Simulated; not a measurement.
```
! title: Phonons of Ti2Nb in the C11b ordering
! method: DFT LDA, scalar-relativistic, plane waves, PAW
! program: unnamed code
! settings of one run: cutoff 420 eV, 6×6×6 k-mesh, Methfessel-Paxton occupations, smearing width 0.2 eV, 2×2×2 q-mesh
! cost: 7 runs, 4.7 min in all on 4 threads of Arm Neoverse V1, shared host (the runs of this entry)
! notes: The structure was built from a prototype and need not be the compound’s stable phase. The program’s warnings: vibrations at or below zero. The structure is a hand-built model. The structure was built by hand as an ordered model, and its stability against other phases was not tested.
! phonon run of the rows without a label of their own: LDA, q 2×2×2, k 6×6×6
! softest mode on the q mesh: 72.9 cm⁻¹ at q = (0, 0, 0.5)
! highest frequency, solved or plainly interpolated: 278 cm⁻¹
CELL_PARAMETERS angstrom
3.37477 0.00000 0.00000
0.00000 3.37477 0.00000
1.68739 1.68739 4.27079
ATOMIC_POSITIONS crystal
Nb 0.00000 0.00000 0.00000
Ti 0.66314 0.66314 0.67373
Ti 0.33686 0.33686 0.32627
```

[Logs are printed without paths, hosts, clocks, repeated set-up lines and the standing remarks that a program may print on its own settings, such as how far it seeks lower states.]

[Hosts, paths, dates, database ids (printed as entryN), source tags and the programs' standing remarks are cut or masked in the printed files.]
